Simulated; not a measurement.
# 1T-VO2 monolayer in a perpendicular field, part 2 of 2

What dipole does a perpendicular field induce in the 1T-VO2 monolayer? A positive field points along +c.

Plane-wave DFT, PBE-D3(BJ), built-in PAW (set soft_1); PAW set soft_1.

So far. Step 2 (Relaxing the slab): The lattice constant a goes from 2.965 to 2.869 Å.

## (3) Single point, field 0

A sawtooth potential applies the field, turning back in the middle of the vacuum. With the dipole correction the typed value is the field outside the slab. The induced dipole is small, so the SCF threshold is tight.

The cell differs from the one that the last finished run ended in (c 35.582 → 20.006 Å).

Contents of input.yaml:

```yaml
crystal:
  lattice:
    - [2.8693136801, 0.0, 0.0]
    - [-1.43465684, 2.4848985384, 0.0]
    - [0.0, 0.0, 20.0057387382]
  atoms:
    - { symbol: O, position: [0.6666666667, 0.3333333333, 0.4498709154], spin: -0.01 }
    - { symbol: V, position: [0.0, 0.0, 0.5], spin: 0.78 }
    - { symbol: O, position: [0.3333333333, 0.6666666667, 0.5501290846], spin: -0.01 }
magnetization:
  spin_polarized: true
kpoints:
  mp_grid: { grid: [18, 18, 1] }
  band_path:
    path: [[0, 0, 0], [0.5, 0, 0], [0.33333333, 0.33333333, 0], [0, 0, 0]]
    npoints: 16
hamiltonian:
  xc: pbe
  dispersion: d3bj
  pseudopotentials: { kind: paw, paw: { folder: soft_1 } }
scf:
  occupations: { method: fermi_dirac, width: 0.02585 }
  convergence: { dr2_threshold: 1.0e-10 }
efield:
  axis: 3
  dipole_correction: true
  ramp_position: 0.97
  ramp_width: 0.06
  amplitude: 0
output:
  dos: { projected: true, e_range: [-6, 5] }
  write_potential: true
  write_density: true
  volumetric_format: npy
  elf: true
```

Run with:

```
$ dft run input.yaml --threads 2 --pin off --max-ram 3072MiB --backend cpu --events-out ev --progress --plain --runs-dir out
```

Numbers of over 12 decimals in the logs are rounded to 6 here.

The log of the run:

```text
[...]
Crystal: 3 atoms, lattice volume = 142.640 Å³
Basis set: ecut = 420 eV, 2791 PW (Γ)
Bands: 17, of which v1, the nominal top of the filled ones, is band 13 counted from 1 (12 counted from 0)
Symmetry: 6 space group operations
k-points: 37 of 324 (time reversal used)
[...]
Starting moments: Σ|m| = 0.8 μB on 3 of 3 sites
[...]
SCF iter   1: F=—  HF=-4043.828555 eV  |F-HF|=—  |Δ(HF+E_count)|=         —  Δρ=3.31e-2 (↑3.17e-2 ↓3.31e-2)  dr2=5.74e0  dr2_m=5.66e-2  M=0.999 μB ∫|m|=1.004 μB  β_m=0.95  ethr=3.10e-3  p=0.000 e·Å  D=1.07e-13 V/Å  ΔV_dip=-0.00 eV  dr2_dipole=7.54e-10  V_vac-E_F(+/−)=5.57/5.57 eV  ⟨swp⟩=8.1  Hψ=7881  notcnv=0
[...]
efield: sawtooth ramp at fractional position 0.9700 (set: `efield.ramp_position`, or a place that a band, a saddle search or an elastic batch's reference lends), width 0.0600; the density the first Hamiltonian is built on has a dipole p = 0.000 e·Å; the dipole correction subtracts the counter field D = 1.07e-13 V/Å, which shifts the + side's vacuum level by -0.00 eV against the − side's; the planar-averaged density in the ramp window peaks in size at 1.2e-5 e/Å³
[...]
SCF iter   2: F=—  HF=-4046.950107 eV  |F-HF|=—  |Δ(HF+E_count)|=    3.12e0  Δρ=1.76e-2 (↑1.49e-2 ↓1.76e-2)  dr2=1.64e0  dr2_m=5.10e-3  M=1.000 μB ∫|m|=1.028 μB  β_m=0.44  ethr=3.10e-3  p=0.000 e·Å  D=7.27e-6 V/Å  ΔV_dip=-0.00 eV  dr2_dipole=1.99e-10  V_vac-E_F(+/−)=5.42/5.42 eV  ⟨swp⟩=3.6  Hψ=3428  notcnv=0  defer=5
density mixer auto → msr1: a metal under ldos (density of states about μ 1.46 of a free-electron gas's, 12 screened modes)
SCF iter   3: F=—  HF=-4049.233981 eV  |F-HF|=—  |Δ(HF+E_count)|=    2.28e0  Δρ=6.66e-3 (↑6.66e-3 ↓4.86e-3)  dr2=8.03e-2  dr2_m=8.63e-3  M=1.000 μB ∫|m|=1.082 μB  β_m=0.68  ethr=3.10e-3  p=0.000 e·Å  D=5.25e-6 V/Å  ΔV_dip=-0.00 eV  dr2_dipole=5.27e-10  V_vac-E_F(+/−)=5.85/5.85 eV  ⟨swp⟩=3.8  Hψ=3495  notcnv=0  defer=5
[...]
SCF iter  10: F=-4049.344206 eV  HF=-4049.344206 eV  |F-HF|=4.55e-11  |Δ(HF+E_count)|=  1.83e-10  Δρ=7.21e-8 (↑7.21e-8 ↓5.76e-8)  dr2=7.00e-12  dr2_m=2.43e-12  M=1.000 μB ∫|m|=1.090 μB  ethr=1.00e-12  p=0.000 e·Å  D=1.42e-7 V/Å  ΔV_dip=-0.00 eV  dr2_dipole=1.86e-13  V_vac-E_F(+/−)=6.54/6.54 eV  ⟨swp⟩=3.8  Hψ=4917  notcnv=0
SCF 1 converged in 10 iterations: F = -4049.344206 eV  dr2 = 7.00e-12
[...]
NSCF: frozen V_eff on 49 k-points
efield: sawtooth ramp at fractional position 0.9700 (kept from the solve that this one continues, or follows in the run), width 0.0600; the density the first Hamiltonian is built on has a dipole p = 0.000 e·Å; the dipole correction subtracts the counter field D = 1.42e-7 V/Å, which shifts the + side's vacuum level by -0.00 eV against the − side's; the planar-averaged density in the ramp window peaks in size at 1.3e-5 e/Å³
SCF converged after 10 iterations
Magnetization: 1.0000 μB (13.0000 up, 12.0000 down)
Absolute magnetization: 1.0913 μB (∫|ρ↑−ρ↓|, with the PAW one-centre terms)
[...]
Per-site moments (μB) at R_I (Å): [(-0.010609, 0.798810), (0.780344, 0.798810), (-0.010609, 0.798810)]
Free energy (F): -4049.344206 eV
[...]
Internal energy: -4049.339981 eV  (E = F + TS)
E sigma→0 (E₀):  -4049.342093 eV
Entropy (-TS):   -0.004225 eV (-1.408 meV/atom)
Fermi energy:    -2.933989 eV
Dipole field:    D = -0.000001 V/Å  (p = -0.000000 e·Å, saw-weighted, corrected)
Work function:   Φ+ = 6.5360 eV   Φ− = 6.5361 eV
Levels:          The Fermi level and band energies are counted from a zero that moves with the ramp; work functions are not
[...]
--- Band table (eV; the first three rows and the last of 74) ---
  k-point 0 ↑: bands = [... 9 lower, -5.7797, -5.1690, -5.1690, -3.6144, -3.6144, -1.8342, 0.8868, 0.8868]
  k-point 1 ↑: bands = [... 9 lower, -5.7080, -5.3929, -5.2916, -3.5245, -3.4948, -1.8369, 0.7857, 0.8692]
  k-point 2 ↑: bands = [... 9 lower, -5.9684, -5.5670, -5.4859, -3.3655, -3.2310, -1.8490, 0.5360, 0.8242]
  k-point 36 ↓: bands = [... 9 lower, -6.7411, -6.7411, -6.4028, -1.9243, -1.3340, -1.3340, 0.9652, 0.9652]
```

It took 14 s on 2 threads of Intel Xeon Platinum 8375C at 2.90GHz (Ice Lake), shared host; peak memory 0.63 GiB; 26 s of CPU time.

This step gave:

| Item | Value |
| --- | --- |
| energy at zero smearing | -4049.3421 eV |
| site moments | -0.01061, 0.7803, -0.01061 μB |
| work function, upper face | 6.536 eV |
| dipole along the normal | -4.30e-7 e·Å |

Running mean over a fixed 2.5 Å (it still follows the layers) of the planar mean; the ramp of the sawtooth is left out. The electron's electrostatic potential energy less the Fermi level by z:

| z (Å) | electron's electrostatic potential energy less the Fermi level (eV) |
| --- | --- |
| 3.0 | 6.54 |
| 3.5 | 6.54 |
| 4.0 | 6.54 |
| 4.5 | 6.54 |
| 5.0 | 6.54 |
| 5.5 | 6.54 |
| 6.0 | 6.53 |
| 6.5 | 6.51 |
| 7.0 | 6.34 |
| 7.5 | 5.14 |
| 8.0 | 2.31 |
| 8.5 | -1.68 |
| 9.0 | -6.02 |
| 9.5 | -9.85 |
| 10.0 | -11.5 |
| 10.5 | -9.88 |
| 11.0 | -6.07 |
| 11.5 | -1.73 |
| 12.0 | 2.27 |
| 12.5 | 5.12 |
| 13.0 | 6.34 |
| 13.5 | 6.51 |
| 14.0 | 6.53 |
| 14.5 | 6.54 |
| 15.0 | 6.54 |
| 15.5 | 6.54 |
| 16.0 | 6.54 |
| 16.5 | 6.54 |
| 17.0 | 6.54 |

The density of states has structure finer than the step of the table below, so its rows give means over 0.25 eV, whole bins alone (the curve runs from -6 to 1.99 eV). Peaks (eV: height): total -4.350: 6.04, -4.130: 9.10, -2.250: 6.58, 0.370: 5.50, 0.730: 8.82, 1.090: 4.86, 1.390: 6.58; up -4.350: 5.16, -2.990: 2.92, -2.250: 4.44, -0.180: 4.13, 0.370: 5.50, 0.730: 6.26, 1.090: 2.67; down -5.390: 2.79, -4.130: 7.59, -3.880: 3.35, 0.750: 3.19, 1.390: 6.58, 1.610: 3.71, 1.770: 3.46.

Density of states against energy, zero at the Fermi level; means over each step; values in states/eV a cell:

| energy (eV) | total | up | down |
| --- | --- | --- | --- |
| -5.75 | 3.42 | 1.65 | 1.77 |
| -5.50 | 3.93 | 1.88 | 2.05 |
| -5.25 | 2.30 | 0.950 | 1.35 |
| -5.00 | 2.30 | 1.10 | 1.20 |
| -4.75 | 2.46 | 1.19 | 1.27 |
| -4.50 | 2.01 | 1.28 | 0.728 |
| -4.25 | 4.22 | 2.21 | 2.01 |
| -4.00 | 3.53 | 1.39 | 2.13 |
| -3.75 | 1.90 | 0.782 | 1.12 |
| -3.50 | 2.34 | 1.25 | 1.09 |
| -3.25 | 1.79 | 0.799 | 0.988 |
| -3.00 | 2.65 | 1.37 | 1.28 |
| -2.75 | 1.93 | 0.900 | 1.03 |
| -2.50 | 1.99 | 0.968 | 1.02 |
| -2.25 | 2.33 | 1.26 | 1.07 |
| -2.00 | 0 | 0 | 0 |
| -1.75 | 0 | 0 | 0 |
| -1.50 | 0 | 0 | 0 |
| -1.25 | 0 | 0 | 0 |
| -1.00 | 0 | 0 | 0 |
| -0.75 | 0.0235 | 0.0235 | 0 |
| -0.50 | 0.357 | 0.357 | 0 |
| -0.25 | 2.55 | 2.55 | 0 |
| 0.00 | 1.68 | 1.68 | 0 |
| 0.25 | 1.60 | 1.60 | 0 |
| 0.50 | 2.16 | 1.80 | 0.363 |
| 0.75 | 4.59 | 2.46 | 2.13 |
| 1.00 | 3.32 | 1.20 | 2.12 |
| 1.25 | 1.29 | 0 | 1.29 |
| 1.50 | 2.45 | 0 | 2.45 |
| 1.75 | 2.01 | 0 | 2.01 |

Projected DOS per atom over height of the atomic layer and energy from the Fermi level. Layers: O V O from below.

Ten even steps from '_' (0.00 states/eV) to '@' (3.14 states/eV), each cell a mean:
```
__==__
__**__
__**__
..@@..
__++__
__==__
__--__
______
______
______
______
::__::
::__::
--__--
::__::
::__::
==::==
--::--
::..::
::..::
==--==
--::--
```
Columns: height of the atomic layer (Å) from 9 to 11.0; rows upwards: energy from the Fermi level (eV) from -5.96 to 1.96.

Projected DOS per atom, spin up over height of the atomic layer and energy from the Fermi level. Layers: O V O from below.

Values in states/eV, 22 rows by 3 columns, each cell a mean:
```
0.00 0.00 0.00
0.00 0.00 0.00
0.11 0.48 0.11
0.26 1.67 0.26
0.14 1.76 0.14
0.17 1.38 0.17
0.13 1.20 0.13
0.00 0.07 0.00
0.00 0.00 0.00
0.00 0.00 0.00
0.00 0.00 0.00
0.34 0.01 0.34
0.44 0.04 0.44
0.57 0.09 0.57
0.42 0.12 0.42
0.39 0.15 0.39
0.51 0.25 0.51
0.71 0.43 0.71
0.46 0.24 0.46
0.40 0.26 0.40
0.56 0.46 0.56
0.54 0.49 0.54
```
Columns: height of the atomic layer (Å) from 9 to 11.0; rows upwards: energy from the Fermi level (eV) from -5.96 to 1.96.

Projected DOS per atom, spin down over height of the atomic layer and energy from the Fermi level. Layers: O V O from below.

Ten even steps from '0' (0.00 states/eV) to '9' (2.06 states/eV), each cell a mean:
```
060
090
060
070
000
000
000
000
000
000
000
101
202
202
202
101
414
212
202
111
323
222
```
Columns: height of the atomic layer (Å) from 9 to 11.0; rows upwards: energy from the Fermi level (eV) from -5.96 to 1.96.

Deep bands are left out, so band numbers here count from the lowest band kept and differ from the log's. The electronic bands at the labelled points (eV, zero at the Fermi level; # counts the bands kept):

| point | up #6 | up #7 | up #8 | up #9 | down #6 | down #7 | down #8 | down #9 |
| --- | --- | --- | --- | --- | --- | --- | --- | --- |
| Γ | -2.23 | -0.68 | -0.68 | 1.10 | -2.26 | 0.43 | 0.43 | 2.18 |
| halfway | -2.26 | -0.21 | 0.28 | 0.96 | -2.24 | 0.74 | 1.26 | 2.02 |
| M | -2.99 | -0.40 | 0.28 | 0.68 | -2.96 | 0.61 | 1.36 | 1.77 |
| halfway | -3.13 | -0.21 | 0.44 | 0.69 | -3.07 | 0.91 | 1.43 | 1.67 |
| K | -3.50 | -0.27 | 0.70 | 0.70 | -3.47 | 1.01 | 1.60 | 1.60 |
| halfway | -2.27 | 0.02 | 0.37 | 0.84 | -2.25 | 1.07 | 1.19 | 1.93 |
| Γ | -2.23 | -0.68 | -0.68 | 1.10 | -2.26 | 0.43 | 0.43 | 2.18 |

Spin density in the ca plane at fractional y = 0.000, with atoms of V within 0.2 Å of it.

Ten even steps from '0' (0.0 e/Å³) to '9' (1.0 e/Å³), each cell a mean:
```
00000000000000000000014763000000000000000000
00000000000000000000001210000000000000000000
00000000000000000000000000000000000000000000
00000000000000000000000000000000000000000000
00000000000000000000000000000000000000000000
00000000000000000000000000000000000000000000
00000000000000000000002441000000000000000000
00000000000000000000015994100000000000000000
```
Columns run along c (16.0 Å, from fractional 0.08 to 0.87 of the cell), rows up along a (2.9 Å). Atoms in or near the plane, at fractional coordinates: V at (0.50, 0.00).

Electrostatic potential energy in the ca plane at fractional y = 0.000, with atoms of V within 0.2 Å of it. With pseudopotentials it is smooth inside the atoms' cores, unlike the true potential.

Ten even steps from '0' (-42 eV) to '9' (4 eV), each cell a mean:
```
99999999999999999999840000689999999999999999
99999999999999999999873004799999999999999999
99999999999999999999987667899999999999999999
99999999999999999999988888899999999999999999
99999999999999999999887778899999999999999999
99999999999999999999875336899999999999999999
99999999999999999999851001689999999999999999
99999999999999999999840000589999999999999999
```
Columns run along c (16.0 Å, from fractional 0.08 to 0.87 of the cell; values clipped at the 3rd and 97th percentile), rows up along a (2.9 Å). Atoms in or near the plane, at fractional coordinates: V at (0.50, 0.00).

ELF in the ca plane at fractional y = 0.000, with atoms of V within 0.2 Å of it. It is the smooth field of the valence electrons, not physical close to the nuclei.

Values, 5 rows by 16 columns, each cell a mean:
```
0.00 0.00 0.00 0.00 0.00 0.00 0.02 0.13 0.60 0.29 0.05 0.00 0.00 0.00 0.00 0.00
0.00 0.00 0.00 0.00 0.00 0.00 0.13 0.46 0.20 0.38 0.29 0.02 0.00 0.00 0.00 0.00
0.00 0.00 0.00 0.00 0.00 0.01 0.21 0.65 0.27 0.58 0.42 0.03 0.00 0.00 0.00 0.00
0.00 0.00 0.00 0.00 0.00 0.00 0.08 0.30 0.29 0.28 0.19 0.01 0.00 0.00 0.00 0.00
0.00 0.00 0.00 0.00 0.00 0.00 0.01 0.13 0.67 0.34 0.03 0.00 0.00 0.00 0.00 0.00
```
Columns run along c (16.0 Å, from fractional 0.08 to 0.87 of the cell), rows up along a (2.9 Å). Atoms in or near the plane, at fractional coordinates: V at (0.50, 0.00).

The work function of the upper face is 6.54 eV.

## (4) Single point, field 0.1 V/Å

input.yaml, as its differences from that of step 3:

```diff
@@ -26,7 +26,6 @@
   dipole_correction: true
-  ramp_position: 0.97
-  ramp_width: 0.06
-  amplitude: 0
+  ramp_position: 0.925
+  ramp_width: 0.15
+  amplitude: 0.1
 output:
-  dos: { projected: true, e_range: [-6, 5] }
   write_potential: true
@@ -34,2 +33 @@
   volumetric_format: npy
-  elf: true
```

The log of the run:

```text
[...]
Crystal: 3 atoms, lattice volume = 142.640 Å³
Basis set: ecut = 420 eV, 2791 PW (Γ)
Bands: 17, of which v1, the nominal top of the filled ones, is band 13 counted from 1 (12 counted from 0)
Symmetry: 6 space group operations
k-points: 37 of 324 (time reversal used)
[...]
Starting moments: Σ|m| = 0.8 μB on 3 of 3 sites
[...]
k-point 0 ↑: bands = [... 9 lower, -5.7799, -5.1692, -5.1692, -3.6146, -3.6146, -1.8344, 0.8866, 0.8866]
  k-point 1 ↑: bands = [... 9 lower, -5.7083, -5.3931, -5.2918, -3.5247, -3.4950, -1.8371, 0.7854, 0.8690]
  k-point 2 ↑: bands = [... 9 lower, -5.9686, -5.5672, -5.4862, -3.3657, -3.2312, -1.8492, 0.5357, 0.8240]
  k-point 36 ↓: bands = [... 9 lower, -6.7518, -6.7308, -6.4029, -1.9245, -1.3355, -1.3328, 0.9637, 0.9663]
[key lines of the parts left out:]
SCF converged after 11 iterations
Magnetization: 1.0000 μB (13.0000 up, 12.0000 down)
Free energy (F): -4049.344814 eV
Fermi energy:    -2.934192 eV
Dipole field:    D = 0.015434 V/Å  (p = 0.012167 e·Å, saw-weighted, corrected)
```

The job ended after 16 s (2 threads; peak memory 0.63 GiB; 31 s of CPU time).

The dipole is 0.0122 e·Å.

## (5) Single point, field -0.1 V/Å

input.yaml, as its differences from that of step 4:

```diff
@@ -28,3 +28,3 @@
   ramp_width: 0.15
-  amplitude: 0.1
+  amplitude: -0.1
 output:
```

The log of the run:

```text
[...]
Crystal: 3 atoms, lattice volume = 142.640 Å³
Basis set: ecut = 420 eV, 2791 PW (Γ)
Bands: 17, of which v1, the nominal top of the filled ones, is band 13 counted from 1 (12 counted from 0)
Symmetry: 6 space group operations
k-points: 37 of 324 (time reversal used)
[...]
Starting moments: Σ|m| = 0.8 μB on 3 of 3 sites
[...]
k-point 0 ↑: bands = [... 9 lower, -5.7799, -5.1692, -5.1692, -3.6146, -3.6146, -1.8344, 0.8866, 0.8866]
  k-point 1 ↑: bands = [... 9 lower, -5.7083, -5.3931, -5.2918, -3.5247, -3.4950, -1.8371, 0.7854, 0.8690]
  k-point 2 ↑: bands = [... 9 lower, -5.9686, -5.5672, -5.4862, -3.3657, -3.2312, -1.8492, 0.5357, 0.8240]
  k-point 36 ↓: bands = [... 9 lower, -6.7518, -6.7308, -6.4029, -1.9245, -1.3355, -1.3328, 0.9637, 0.9663]
[key lines of the parts left out:]
SCF converged after 11 iterations
Magnetization: 1.0000 μB (13.0000 up, 12.0000 down)
Free energy (F): -4049.344814 eV
Fermi energy:    -2.934191 eV
Dipole field:    D = -0.015434 V/Å  (p = -0.012167 e·Å, saw-weighted, corrected)
```

The job ended after 15 s (2 threads; peak memory 0.64 GiB; 29 s of CPU time).

The dipole is -0.0122 e·Å.

## (6) Response, atoms held

This step: plane-wave DFT, PBE-D3(BJ), built-in PAW (set soft_1); response to a field along the normal, atoms held; PAW set soft_1.

The dipoles give the slope, and the difference of two potentials shows where the field is screened.

Numbers from this step:

| Property | Result |
| --- | --- |
| equivalent conductor thickness p/(ε₀AE) | 3.088 Å |
| distance between the outer atoms | 2.006 Å |

Dipole of the cell against applied field:

| applied field (V/Å) | dipole of the cell (e·Å) |
| --- | --- |
| -0.1000 | -0.0122 |
| 0.0000 | -4.3e-7 |
| 0.1000 | 0.0122 |

The total moment stays at 1 μB for applied field from -0.1 to 0.1 V/Å.

Local field over the applied field, running mean. From the potentials at -0.1 and 0.1 V/Å; running mean over 2.5 Å. Local field over applied field against z:

z (Å), local field over applied field and a bar from the least value:
```
     4.00      1.000 ##############################
     4.30      1.000 ##############################
     4.59      1.000 ##############################
     5.04      1.000 ##############################
     5.33      0.999 ##############################
     5.63      0.998 ##############################
     5.93      0.995 ##############################
     6.22      0.989 ##############################
     6.67      0.967 #############################
     6.96      0.934 ############################
     7.26      0.879 ##########################
     7.56      0.801 #######################
     7.85      0.709 ####################
     8.15      0.608 ################
     8.60      0.449 ###########
     8.89      0.348 #######
     9.19      0.256 ####
     9.48      0.182 #
     9.78      0.140 
    10.23      0.140 
    10.52      0.182 #
    10.82      0.256 ####
    11.11      0.348 #######
    11.41      0.449 ###########
    11.86      0.608 ################
    12.15      0.709 ####################
    12.45      0.801 #######################
    12.74      0.879 ##########################
    13.04      0.934 ############################
    13.34      0.967 #############################
    13.78      0.989 ##############################
    14.08      0.995 ##############################
    14.37      0.998 ##############################
    14.67      0.999 ##############################
    14.97      1.000 ##############################
    15.41      1.000 ##############################
    15.71      1.000 ##############################
    16.00      1.000 ##############################
```

Electrons, planar mean, per unit field. Induced electron density against z:

z (Å), induced electron density (e/Å³ per V/Å) and a bar from the least value:
```
      4.5    0.00000 ###############
      5.0    0.00000 ###############
      5.5    0.00001 ###############
      6.0    0.00002 ###############
      6.5    0.00008 ###############
      7.0    0.00030 ################
      7.5    0.00101 ###################
      8.0    0.00275 ##########################
      8.5    0.00388 ##############################
      9.0    0.00153 #####################
      9.5    0.00060 #################
     10.0    0.00000 ###############
     10.5   -0.00058 #############
     11.0   -0.00152 #########
     11.5   -0.00386 
     12.0   -0.00277 ####
     12.5   -0.00102 ###########
     13.0   -0.00031 ##############
     13.5   -0.00008 ###############
     14.0   -0.00002 ###############
     14.5   -0.00001 ###############
     15.0    0.00000 ###############
     15.5    0.00000 ###############
```

By hand: between -0.1 and 0.1 V/Å the dipole changes by 0.02433 e·Å, a slope of 0.1217 e·Å²/V. A perfect conductor of thickness t has p = ε₀AEt, so t = 180.95 × 0.1217 / 7.130 = 3.09 Å (e/ε₀ = 180.95 V·Å, A in Å²).

The induced dipole is that of a conductor 3.09 Å thick.

## (7) Results

```json
{"gap without field": "none", "work function, upper face": "6.54 eV", "equivalent conductor thickness, atoms held": "3.09 Å"}
```

The induced dipole equals that of a perfect conductor 3.09 Å thick, while the outer atoms lie 2.01 Å apart. There is no gap over 0.03 eV, with or without the field. For an open d or f shell that can be the fault of a semilocal functional without a Hubbard term. The magnetic order is the one reached from the typed start; other orders were not compared.

[Logs are printed without paths, hosts, clocks, repeated set-up lines and the standing remarks that a program may print on its own settings, such as how far it seeks lower states.]

[Hosts, paths, dates, database ids (printed as entryN), source tags and the programs' standing remarks are cut or masked in the printed files.]

[Maps of the electrostatic potential energy from the program leave out the sawtooth potential of an applied field or a dipole correction, so their vacuum need not be flat; planar profiles and work functions include it.]

[The density of states shown here was stored with 400 of the rows of the run's finer table, so its peaks can read low, often by over a quarter, or be missed, and its means over a window can be off by a tenth or more.]
